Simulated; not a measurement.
## Stack of Al2S2 under honeycomb GeS, upper layer turned by 180° in a perpendicular field

Wanted: the out-of-plane response of the stack of Al2S2 under honeycomb GeS, upper layer turned by 180°. A positive field points along +c.

Main program and level: unnamed code; plane-wave DFT, PBE-D3(BJ), built-in PAW, in the first sound run; inputs show where later runs differ.

## Step 1: The structure

The cell holds 6 atoms: 3 S, 2 Al and 1 Ge. Its edges and angles: a = 3.531 Å, b = 3.531 Å, c = 48.570 Å, α = 90.0°, β = 90.0°, γ = 120.0°. Regions: layer 1: Al2S2, 4 atoms (2 S and 2 Al); layer 2: honeycomb GeS, 2 atoms (1 S and 1 Ge). Vacuum lies along c.

## Step 2: Relaxing the slab

The starting cell is a guess, so the in-plane lattice and the atoms are relaxed first, with the slab cut off from its images along the normal.

input.yaml

```yaml
crystal:
  lattice:
    - [3.5312, 0.0, 0.0]
    - [-1.7656, 3.0581089058, 0.0]
    - [0.0, 0.0, 48.5700613851]
  atoms:
    - { symbol: S, position: [0.3333333333, 0.6666666667, 0.4097174151] }
    - { symbol: Al, position: [0.0, 0.0, 0.4302039178] }
    - { symbol: Al, position: [0.0, 0.0, 0.4800288496] }
    - { symbol: S, position: [0.3333333333, 0.6666666667, 0.5005153523] }
    - { symbol: S, position: [0.6666666667, 0.3333333333, 0.5622817968] }
    - { symbol: Ge, position: [0.0, 0.0, 0.5902825849] }
  periodic: [true, true, false]
kpoints:
  mp_grid: { grid: [12, 12, 1] }
hamiltonian:
  xc: pbe
  dispersion: d3bj
scf:
  occupations: { method: fermi_dirac, width: 0.05 }
  convergence: { dr2_threshold: 1.0e-09 }
relax:
  f_tol: 0.004
  max_steps: 90
  cell: {}
output:
  write_potential: true
  write_density: true
  volumetric_format: npy
```

Launch:

```bash
dft run input.yaml --threads 4 --pin off --max-ram 6144MiB --backend cpu --events-out ev --progress --plain --runs-dir out
```

Numbers of over 12 decimals in the logs are rounded to 6 here.

The program printed:

```text
Warning: relax.cell: scf.convergence.dr2_threshold = 1e-9 eV is looser than the 1.70302045655e-10 eV advised for a relaxation that steers and ends on the stress (1e-10 eV for each atom of the cell: 6, times the square of relax.cell.stress_2d_tol = 0.05 N/m over 18.8 Å (the atoms' height at the walk's start and 5 Å past either face), 2.664e-2 GPa, over a crystal's default 0.05). What an SCF threshold leaves in a stress goes as its square root, and in the free energy as the threshold itself, and one threshold admits the most on a small cell: [figures from the program's tests cut] Set scf.convergence.dr2_threshold to 1.70302045655e-10 eV or tighter. [rest of the remark cut]
Engine: dft, aarch64-unknown-linux-gnu
Pseudopotentials: kind: paw
Pseudopotential: S, paw, valence charge 6, recommended cutoff 420 eV (normal), S.paw
Pseudopotential: Al, paw, valence charge 3, recommended cutoff 420 eV (normal), Al.paw
Pseudopotential: Ge, paw, valence charge 14, recommended cutoff 420 eV (normal), Ge.paw
Functional definition: PBE
  parameter kappa = 0.804
  parameter beta = 0.066725
  exchange = pbe_x(kappa = kappa, mu = beta*pi^2/3)
  correlation = pbe_c(beta = beta)
Crystal: 6 atoms, lattice volume = 524.498 Å³
Basis set: ecut = 420 eV, 10153 PW (Γ), exchange–correlation on 48×48×720 points (8 copies of the dense FFT grid, shifted against one another)
Bands: 25, of which v1, the nominal top of the filled ones, is band 19 counted from 1 (18 counted from 0)
Symmetry: 6 space group operations
Space group: P3m1 (ITA 156), of the structure as read, at distance tolerance 8.1e-5 Å
k-points: 19 of 144 (time reversal used)
Non-local potential: S, projectors of the file, l = 0: 2, l = 1: 2, l = 2: 2
Non-local potential: Al, projectors of the file, l = 0: 2, l = 1: 2, l = 2: 1
Non-local potential: Ge, projectors of the file, l = 0: 2, l = 1: 2, l = 2: 3, l = 3: 1
PAW form: soft (Blöchl's): semilocal exchange-correlation on the pseudo side does not see the compensation charge
PAW one-centre angular grid: S, 110 points (default); XC on 64 Gauss nodes
PAW one-centre angular grid: Al, 110 points (default); XC on 64 Gauss nodes
PAW one-centre angular grid: Ge, 590 points (default); XC on 64 Gauss nodes
Initial density: superposition of atomic densities (neutral atoms: chi_scale 0, normalization atom), corrected by the library's trained network
Initial wavefunctions: pseudopotential atomic-orbital guess
Functional: x = pbe(κ = 0.804, μ = 0.219515), c = pbe(β = 0.066725)
SCF iter   1: F=—  HF=-8081.310311 eV  |F-HF|=—  |Δ(HF+E_count)|=         —  Δρ=1.46e-3  dr2=4.89e-2  ethr=1.77e-3  ⟨swp⟩=13.6  Hψ=3792  notcnv=0
preconditioner: auto → Resta (q_TF=auto, 1.762 Å⁻¹)  ε∞=1.9  [insulator: Δε(μ)=1.546 eV  Ē_g=9.259 eV  σ=0.050 eV  W_gap=1.00  n_scr=26 (ndim 8)  ℏωp=8.6 eV  f_vac=0.732  D(μ)=0.00/eV (n_scr^D=0)  ε∞_Penn≈1.9  vacuum switching on, ρ_ref=6.2e-3 e/Å³]
SCF iter   2: F=—  HF=-8081.302257 eV  |F-HF|=—  |Δ(HF+E_count)|=   8.05e-3  Δρ=8.13e-4  dr2=1.55e-2  ethr=1.29e-4  ⟨swp⟩=4.6  Hψ=1185  notcnv=0  defer=20
SCF iter   3: F=—  HF=-8081.300677 eV  |F-HF|=—  |Δ(HF+E_count)|=   1.58e-3  Δρ=4.00e-4  dr2=2.81e-3  ethr=4.07e-5  ⟨swp⟩=2.4  Hψ=687  notcnv=0  defer=20
SCF iter   4: F=—  HF=-8081.300763 eV  |F-HF|=—  |Δ(HF+E_count)|=   8.56e-5  Δρ=2.12e-4  dr2=3.92e-4  ethr=7.40e-6  ⟨swp⟩=2.4  Hψ=671  notcnv=0  defer=20
SCF iter   5: F=—  HF=-8081.301002 eV  |F-HF|=—  |Δ(HF+E_count)|=   2.39e-4  Δρ=9.25e-5  dr2=4.48e-5  ethr=1.03e-6  ⟨swp⟩=2.9  Hψ=844  notcnv=0  defer=20
SCF iter   6: F=—  HF=-8081.300922 eV  |F-HF|=—  |Δ(HF+E_count)|=   8.03e-5  Δρ=3.17e-5  dr2=2.22e-5  ethr=1.18e-7  ⟨swp⟩=2.9  Hψ=862  notcnv=0  defer=20
SCF iter   7: F=—  HF=-8081.300925 eV  |F-HF|=—  |Δ(HF+E_count)|=   3.01e-6  Δρ=1.27e-5  dr2=9.03e-7  ethr=5.84e-8  ⟨swp⟩=2.4  Hψ=584  notcnv=0  defer=20
SCF iter   8: F=—  HF=-8081.300942 eV  |F-HF|=—  |Δ(HF+E_count)|=   1.73e-5  Δρ=4.18e-6  dr2=7.94e-8  ethr=2.38e-9  ⟨swp⟩=3.3  Hψ=1030  notcnv=0  defer=20
SCF iter   9: F=—  HF=-8081.300942 eV  |F-HF|=—  |Δ(HF+E_count)|=   2.47e-7  Δρ=1.04e-6  dr2=6.35e-9  ethr=2.09e-10  ⟨swp⟩=2.7  Hψ=896  notcnv=0  defer=20
SCF iter  10: F=-8081.300942 eV  HF=-8081.300942 eV  |F-HF|=5.76e-9  |Δ(HF+E_count)|=   3.58e-8  Δρ=2.86e-7  dr2=3.82e-10  ethr=2.63e-12  ⟨swp⟩=12.0  Hψ=3702  notcnv=0
SCF 1 converged in 10 iterations: F = -8081.300942 eV  dr2 = 3.82e-10
  greatest PAW one-centre occupation: 0.998 electrons in one spin orbital (limit 2), on the Ge atom at site 5 (counted from 0), in its partial waves of l = 2
relax step   1: F+E_penalty+E_count = -8081.30094214 eV  Δ(F+E_penalty+E_count) = +0.000e0 eV  max|allowed force component| = 8.702e-1 eV/Å  Δτ_max = 0.0000 Å  P = +1.969 N/m  Ω = 524.498 Å³  fix = [c, alpha, beta]  reactions: c +0.000 N/m  (10 SCF iters, accepted)
Crystal: 6 atoms, lattice volume = 520.371 Å³
Basis set: ecut = 420 eV, 10117 PW (Γ), exchange–correlation on 48×48×720 points (8 copies of the dense FFT grid, shifted against one another)
Initial density: handed on by an earlier stage of this run
Initial wavefunctions: those handed on with the density
iter 1 solved again at ethr=4.13e-4 eV; its pass at ethr=3.10e-3 eV (dr2=1.57e-1 eV) is discarded
SCF iter   1: F=—  HF=-8081.492268 eV  |F-HF|=—  |Δ(HF+E_count)|=         —  Δρ=4.18e-3  dr2=1.56e-1  ethr=4.13e-4  ⟨swp⟩=2.1  Hψ=4002  notcnv=0
preconditioner: auto → Resta (q_TF=auto, 1.764 Å⁻¹)  ε∞=1.9  [insulator: Δε(μ)=1.819 eV  Ē_g=9.214 eV  σ=0.050 eV  W_gap=1.00  n_scr=26 (ndim 8)  ℏωp=8.6 eV  f_vac=0.725  D(μ)=0.00/eV (n_scr^D=0)  ε∞_Penn≈1.9  vacuum switching on, ρ_ref=6.2e-3 e/Å³]
SCF iter   2: F=—  HF=-8081.471217 eV  |F-HF|=—  |Δ(HF+E_count)|=   2.11e-2  Δρ=1.91e-3  dr2=3.87e-2  ethr=4.12e-4  ⟨swp⟩=3.9  Hψ=942  notcnv=0  defer=5
SCF iter   3: F=—  HF=-8081.466536 eV  |F-HF|=—  |Δ(HF+E_count)|=   4.68e-3  Δρ=1.25e-3  dr2=8.79e-3  ethr=1.02e-4  ⟨swp⟩=2.4  Hψ=818  notcnv=0  defer=19
SCF iter   4: F=—  HF=-8081.468264 eV  |F-HF|=—  |Δ(HF+E_count)|=   1.73e-3  Δρ=7.11e-4  dr2=1.28e-2  ethr=2.31e-5  ⟨swp⟩=2.1  Hψ=788  notcnv=0  defer=19
SCF iter   5: F=—  HF=-8081.466598 eV  |F-HF|=—  |Δ(HF+E_count)|=   1.67e-3  Δρ=1.89e-4  dr2=2.92e-4  ethr=2.31e-5  ⟨swp⟩=2.1  Hψ=566  notcnv=0  defer=19
SCF iter   6: F=—  HF=-8081.466612 eV  |F-HF|=—  |Δ(HF+E_count)|=   1.43e-5  Δρ=8.92e-5  dr2=3.78e-4  ethr=7.67e-7  ⟨swp⟩=3.7  Hψ=983  notcnv=0  defer=18
SCF iter   7: F=—  HF=-8081.466567 eV  |F-HF|=—  |Δ(HF+E_count)|=   4.52e-5  Δρ=4.69e-5  dr2=2.47e-5  ethr=7.67e-7  ⟨swp⟩=2.1  Hψ=580  notcnv=0  defer=18
[...]
SCF iter   7: F=—  HF=-8081.470434 eV  |F-HF|=—  |Δ(HF+E_count)|=   1.65e-4  Δρ=2.77e-5  dr2=1.37e-5  ethr=7.00e-8  ⟨swp⟩=3.2  Hψ=925  notcnv=0  defer=8
SCF iter   8: F=—  HF=-8081.470433 eV  |F-HF|=—  |Δ(HF+E_count)|=   6.46e-7  Δρ=1.33e-5  dr2=3.03e-6  ethr=3.61e-8  ⟨swp⟩=1.6  Hψ=531  notcnv=0  defer=8
SCF iter   9: F=—  HF=-8081.470445 eV  |F-HF|=—  |Δ(HF+E_count)|=   1.21e-5  Δρ=3.01e-6  dr2=8.70e-8  ethr=7.98e-9  ⟨swp⟩=2.7  Hψ=822  notcnv=0  defer=10
SCF iter  10: F=—  HF=-8081.470445 eV  |F-HF|=—  |Δ(HF+E_count)|=   6.57e-8  Δρ=1.16e-6  dr2=2.39e-8  ethr=2.29e-10  ⟨swp⟩=3.2  Hψ=939  notcnv=0  defer=10
SCF iter  11: F=—  HF=-8081.470445 eV  |F-HF|=—  |Δ(HF+E_count)|=   1.51e-9  Δρ=3.57e-7  dr2=3.31e-9  ethr=6.30e-11  ⟨swp⟩=3.3  Hψ=940  notcnv=0  defer=10
SCF iter  12: F=-8081.470445 eV  HF=-8081.470445 eV  |F-HF|=1.46e-10  |Δ(HF+E_count)|=  1.87e-10  Δρ=1.23e-7  dr2=4.95e-10  ethr=2.63e-12  ⟨swp⟩=10.4  Hψ=3213  notcnv=0
SCF 3 converged in 12 iterations: F = -8081.470445 eV  dr2 = 4.95e-10
relax step   3: F+E_penalty+E_count = -8081.47044510 eV  Δ(F+E_penalty+E_count) = -3.909e-3 eV  max|allowed force component| = 6.510e-2 eV/Å  Δτ_max = 0.1945 Å  P = +0.077 N/m  Ω = 521.316 Å³  energy of the carried Pulay correction = +1.023e-4 eV  fix = [c, alpha, beta]  reactions: c +0.000 N/m  (12 SCF iters, accepted)
[...]
relax step   4: F+E_penalty+E_count = -8081.47285196 eV  Δ(F+E_penalty+E_count) = -2.407e-3 eV  max|allowed force component| = 1.819e-2 eV/Å  Δτ_max = 0.0714 Å  P = +0.034 N/m  Ω = 521.000 Å³  energy of the carried Pulay correction = +1.125e-4 eV  fix = [c, alpha, beta]  reactions: c +0.000 N/m  (10 SCF iters, accepted)
[...]
relax step   5: F+E_penalty+E_count = -8081.47290973 eV  Δ(F+E_penalty+E_count) = -5.777e-5 eV  max|allowed force component| = 3.254e-3 eV/Å  Δτ_max = 0.0040 Å  P = +0.035 N/m  Ω = 521.220 Å³  energy of the carried Pulay correction = +1.054e-4 eV  fix = [c, alpha, beta]  reactions: c +0.000 N/m  (8 SCF iters, accepted)
[...]
relax step   6: F+E_penalty+E_count = -8081.47297802 eV  Δ(F+E_penalty+E_count) = -6.829e-5 eV  max|allowed force component| = 1.903e-3 eV/Å  Δτ_max = 0.0180 Å  P = +0.014 N/m  Ω = 521.478 Å³  energy of the carried Pulay correction = +9.705e-5 eV  fix = [c, alpha, beta]  reactions: c +0.000 N/m  (9 SCF iters, accepted)
Initial wavefunctions: pseudopotential atomic-orbital guess (no wavefunctions were taken with the density)
iter 1 solved again at ethr=8.28e-7 eV; its pass at ethr=3.10e-3 eV (dr2=3.14e-4 eV) is discarded
SCF iter   1: F=—  HF=-8081.473005 eV  |F-HF|=—  |Δ(HF+E_count)|=         —  Δρ=2.11e-6  dr2=1.09e-8  ethr=8.28e-7  ⟨swp⟩=4.8  Hψ=5367  notcnv=0
eigensolver tolerance schedule: the retry pair's looser diagonalisation over-reported the residual by 28932.62 of it (diagonalisation noise at an unbounded share of the residual, at the tolerance the schedule requests for it); recorded, not acted on — ethr = c·dr2/N_el stays at c = 1.0e-1
preconditioner: auto → Resta (q_TF=auto, 1.763 Å⁻¹)  ε∞=1.9  [insulator: Δε(μ)=1.912 eV  Ē_g=9.137 eV  σ=0.050 eV  W_gap=1.00  n_scr=26 (ndim 8)  ℏωp=8.6 eV  f_vac=0.723  D(μ)=0.00/eV (n_scr^D=0)  ε∞_Penn≈1.9  vacuum switching on, ρ_ref=6.1e-3 e/Å³]
SCF iter   2: F=—  HF=-8081.472883 eV  |F-HF|=—  |Δ(HF+E_count)|=   1.22e-4  Δρ=1.14e-6  dr2=7.66e-9  ethr=2.86e-11  ⟨swp⟩=5.9  Hψ=1880  notcnv=0
SCF iter   3: F=—  HF=-8081.472883 eV  |F-HF|=—  |Δ(HF+E_count)|=   2.63e-9  Δρ=6.54e-7  dr2=1.82e-9  ethr=2.01e-11  ⟨swp⟩=2.1  Hψ=614  notcnv=0
SCF iter   4: F=—  HF=-8081.472883 eV  |F-HF|=—  |Δ(HF+E_count)|=   1.71e-9  Δρ=3.24e-7  dr2=1.40e-9  ethr=2.63e-12  ⟨swp⟩=15.7  Hψ=3929  notcnv=0
SCF iter   5: F=-8081.472883 eV  HF=-8081.472883 eV  |F-HF|=6.55e-11  |Δ(HF+E_count)|=  1.81e-10  Δρ=1.36e-7  dr2=1.78e-10  ethr=2.63e-12  ⟨swp⟩=7.0  Hψ=2813  notcnv=0
SCF 7 converged in 5 iterations: F = -8081.472883 eV  dr2 = 1.78e-10
relax step   7: F+E_penalty+E_count = -8081.47288299 eV  Δ(F+E_penalty+E_count) = +9.504e-5 eV  max|allowed force component| = 1.903e-3 eV/Å  Δτ_max = 0.0000 Å  P = +0.012 N/m  Ω = 521.478 Å³  fix = [c, alpha, beta]  reactions: c +0.000 N/m  stress off target by 1.24e-2 N/m on what of the cell is left free  SCF on the basis re-selected at this cell (its energy is not comparable with the rows above)  (5 SCF iters)
basis re-selected at this cell: Δ(F+E_penalty+E_count) = +9.504e-5 eV, ΔP = -0.002 N/m vs the last step (what re-selecting the basis moved, of the pressure what is left beyond the Pulay correction that the steps carried, after the strain that the cell walked since its last selection, with what the two solves' SCF thresholds leave and, on support functions, any second-order correction that the steps lacked; it is no m [...]
SCF converged after 5 iterations
Free energy (F): -8081.472883 eV
Harris-Foulkes:  -8081.472883 eV  (|F-HF|=6.55e-11)
Internal energy: -8081.472883 eV  (E = F + TS)
E sigma→0 (E₀):  -8081.472883 eV
Fermi energy:    -4.741965 eV
--- Per-component energies (eV) ---
  E_band       = -601.315521
  E_kinetic    = 476.052622
  E_local      = -101816.519095  (includes V_loc(G=0)·N_el)
  E_nonlocal   = 521.642962
  E_hartree    = 50464.383932
  E_xc         = -445.618068
  E_vxc        = -383.445100  (∫ρ·V_xc dr)
  E_paw        = -4751.685491  (= ΣΔE_a)
  E_vpaw       = -327.814958  (= ΣTr[D̂ρ^β])
  E_aug_tail   = 0.000301  (compensation charges beyond the density's cutoff)
  E_ewald      = 47471.686119
  E_disp       = -1.416164  (pairwise vdW)
  E_smearing   = -0.000000  (= −TS)
  E_closure    = -0.000000  (closes the sum)
  Σ components = -8081.472883   (vs F -8081.472883, Δ=0.00e0)
--- Forces (eV/Å), atoms counted from 1 ---
  atom   1  S      0.00000000     0.00000000    -0.00055958
  atom   2  Al     0.00000000    -0.00000000     0.00190341
  atom   3  Al     0.00000000    -0.00000000    -0.00141399
  atom   4  S      0.00000000     0.00000000    -0.00110880
  atom   5  S      0.00000000    -0.00000000     0.00173541
  atom   6  Ge     0.00000000     0.00000000    -0.00055338
  max |Σ_I F_I| component: 3.07e-6 eV/Å
--- 2D stress c σ (N/m, compression-positive) ---
        0.012401      -0.000000       0.000000
       -0.000000       0.012401       0.000000
        0.000000       0.000000       0.000000
  P = ½ c Tr σ = 0.0124 N/m
--- Band table (eV; the first three rows and the last of 19) ---
  k-point 0: bands = [... 15 lower, -6.6534, -6.6387, -6.6387, -5.7575, -3.2501, -1.9880 (-1.9880°), -1.3357 (-1.3357°), -1.0911, ... 2 higher]
  k-point 1: bands = [... 15 lower, -6.9684, -6.7559, -6.4751, -5.7319, -2.9029, -1.6635 (-1.6635°), -1.2621 (-1.2621°), -0.9871 (-0.9871°), ... 2 higher]
  k-point 2: bands = [... 15 lower, -7.2044, -7.0438, -6.3306, -5.7251, -2.8408, -1.4762 (-1.4762°), -1.3075 (-1.3075°), -1.1472 (-1.1472°), ... 2 higher]
  k-point 18: bands = [... 15 lower, -8.1786, -7.6049, -6.8844, -6.5102, -3.8032, -3.4020, -1.4453, -1.3639, ... 2 higher]
  ° read free of the cell's end (the report's vacuum.weakly_bound_levels)
--- Relaxed structure (6 steps of the walk, 6 accepted, 1 SCFs on fresh bases) ---
  F+E_penalty+E_count = -8081.47288299 eV   max|allowed force component| = 1.903e-3 eV/Å   (the final SCF, on the basis selected at the relaxed cell)
  cell:  # Å, volume = 521.4781 Å³
    - [3.521019, -7.535299854542956e-19, 0]
    - [-1.760510, 3.049292, 0]
    - [0, 0, 48.5700613851]
  atoms:
    - { symbol: S, position: [0.333333, 0.666667, 0.404293] }
    - { symbol: Al, position: [-1.233581138454442e-17, -1.8503717079240012e-17, 0.426699] }
    - { symbol: Al, position: [-1.2335811384544424e-17, -1.8503717079240022e-17, 0.479781] }
    - { symbol: S, position: [0.333333, 0.666667, 0.502124] }
    - { symbol: S, position: [0.666667, 0.333333, 0.566240] }
    - { symbol: Ge, position: [-1.2335811384544512e-17, -1.8503717079240126e-17, 0.593893] }
```

Wall time 51 s (4 threads of Arm Neoverse V1, shared host); peak memory 0.87 GiB.

The steps of the relaxation:

| step | energy less that of the first step (eV) | largest force component (eV/Å) | volume (Å³) |
| --- | --- | --- | --- |
| 1 | 0.0000 | 0.8702 | 524.50 |
| 2 | -0.1656 | 0.1344 | 520.37 |
| 3 | -0.1695 | 0.0651 | 521.32 |
| 4 | -0.1719 | 0.0182 | 521.00 |
| 5 | -0.1720 | 0.0033 | 521.22 |
| 6 | -0.1720 | 0.0019 | 521.48 |
| 7* | -0.1719 | 0.0019 | 521.48 |

Relaxation steps marked * repeat the geometry before them on a plane-wave basis chosen anew for their cell, so energy and pressure can jump there.

Forces are held to the 6 operations that the run works with; a distortion that breaks them can't arise in this run.

| cell as run | before | after | change |
| --- | --- | --- | --- |
| a (Å) | 3.531 | 3.521 | -0.3 % |
| b (Å) | 3.531 | 3.521 | -0.3 % |

The atoms that moved most (Å, along periodic axes as changes of fractional coordinates times the final cell, across vacuum about the mean position):

| atom | dx | dy | dz | length |
| --- | --- | --- | --- | --- |
| S1 | 0.000 | 0.000 | -0.263 | 0.263 |
| S5 | 0.000 | 0.000 | 0.192 | 0.192 |
| Ge6 | 0.000 | 0.000 | 0.175 | 0.175 |
| Al2 | 0.000 | 0.000 | -0.170 | 0.170 |
| S4 | 0.000 | 0.000 | 0.078 | 0.078 |
| Al3 | 0.000 | 0.000 | -0.012 | 0.012 |

The relaxed structure:

```xyz
6
Lattice="3.5210 0.0000 0.0000 -1.7605 3.0493 0.0000 0.0000 0.0000 48.5701" Properties=species:S:1:pos:R:3
S     0.0000    2.0329   19.6365
Al    0.0000    0.0000   20.7248
Al    0.0000    0.0000   23.3030
S     0.0000    2.0329   24.3882
S     1.7605    1.0164   27.5023
Ge    0.0000    0.0000   28.8454
```

Numbers from this step:

```
gap on the k-mesh : 1.912 eV
```

The lattice constant a goes from 3.531 to 3.521 Å.

(Continued in part 2 of 4.)

[Logs are printed without paths, hosts, clocks, repeated set-up lines and the standing remarks that a program may print on its own settings, such as how far it seeks lower states.]

[Hosts, paths, dates, database ids (printed as entryN), source tags and the programs' standing remarks are cut or masked in the printed files.]

[Maps of the electrostatic potential energy from the program leave out the sawtooth potential of an applied field or a dipole correction, so their vacuum need not be flat; planar profiles and work functions include it.]
